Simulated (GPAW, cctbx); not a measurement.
# By hand: from a DFT structure factor to an extinction distance in Cr3GaN

Cr3GaN, Pm-3m (no. 221), a = 3.8360 Å, b = 3.8360 Å, c = 3.8360 Å, α = 90.00°, β = 90.00°, γ = 90.00°.

| atom | mult. | x | y | z |
| --- | --- | --- | --- | --- |
| Ga1 | 1 | 0 | 0 | 0 |
| Cr1 | 3 | 0 | 1/2 | 1/2 |
| N1 | 1 | 1/2 | 1/2 | 1/2 |

The structure was built from the perovskite structure type, with a starting volume within about 10 % of a database entry's, and then relaxed; it need not be the stable form.

A DFT run (GPAW, PBE, 550 eV, 6×6×6 k-points, Fermi–Dirac width 0.1 eV, spin-polarised) gives the static X-ray structure factor of 011 as 11.935 e for the conventional cell; superposed free atoms give 11.581 e. **Problem.** Find the Fourier component V of the crystal potential and the two-beam extinction distance at 300 kV in both cases.

**1. Geometry**

The cell volume is Ω = 56.44 Å³ and d(011) = 2.7125 Å, so g = 1/d = 0.3687 Å⁻¹.

**2. The nuclei**

Electrons feel nuclei as well as electrons, so the nuclear charges are summed with the same phases.

Phase sums Σ exp(2πi h·x), turned so that the total is real and positive: Ga +1.000, Cr -1.000, N +1.000. Then F_Z = 31 × (+1.000) + 24 × (-1.000) + 7 × (+1.000) = 14.00 e. The electron term has the same sign for this reflection.

**3. Mott–Bethe**

Poisson's equation, term by term, gives V = (e/4πε₀)(F_Z − F)/(πΩg²), with e/4πε₀ = 14.3996 V Å.

The prefactor is 14.3996 × 2.7125²/(π × 56.44) = 0.59748 V per electron. Free atoms: (14.00 − 11.581) × 0.59748 = 1.445 V. Crystal: (14.00 − 11.935) × 0.59748 = 1.234 V. F changes by +3.06 % and V by -14.6 %: the same 0.35 e is measured against F_Z − F = 2.4 e in place of F = 11.6 e.

**4. Extinction distance**

In the two-beam case ξ = 1/(λU) with U = 2γm₀eV/h², that is ξ = 150.41 V Å²/(γλV).

At 300 kV, λ = 0.01969 Å and γ = 1.5871. Free atoms: ξ = 3331 Å. Crystal: ξ = 3902 Å. The thickness fringes go as sin²(πt/ξ), so the two patterns slip by a quarter of a period when t|1/ξ₁ − 1/ξ₀| = 1/4, at t ≈ 569 nm. Thermal motion, absorption and many-beam coupling, left out here, change a real pattern.

**5. Answer**

V(011) is 1.23 V against 1.45 V, and ξ is 3902 against 3331 Å. Limits: static atoms, two beams; no Hubbard U on Cr.

What the underlying runs cost (Cr3GaN), on shared hosts:

| program | run | level | atoms | k-mesh | cutoff | hardware | wall time |
| --- | --- | --- | --- | --- | --- | --- | --- |
| GPAW | relaxation | PBE, spin-polarised | 5 | 5×5×5 | 900 eV | 4 MPI ranks of Arm Neoverse V1 | 27 s |
| GPAW | SCF and density | PBE, spin-polarised | 5 | 6×6×6 | 550 eV | 4 MPI ranks of Arm Neoverse V1 | 25 s |
| cctbx | structure factors | – | – | – | – | 1 thread of Arm Neoverse V1 | 0.3 s |

Each time is that of one step. Some steps read the files of earlier runs, which need not all be listed here.
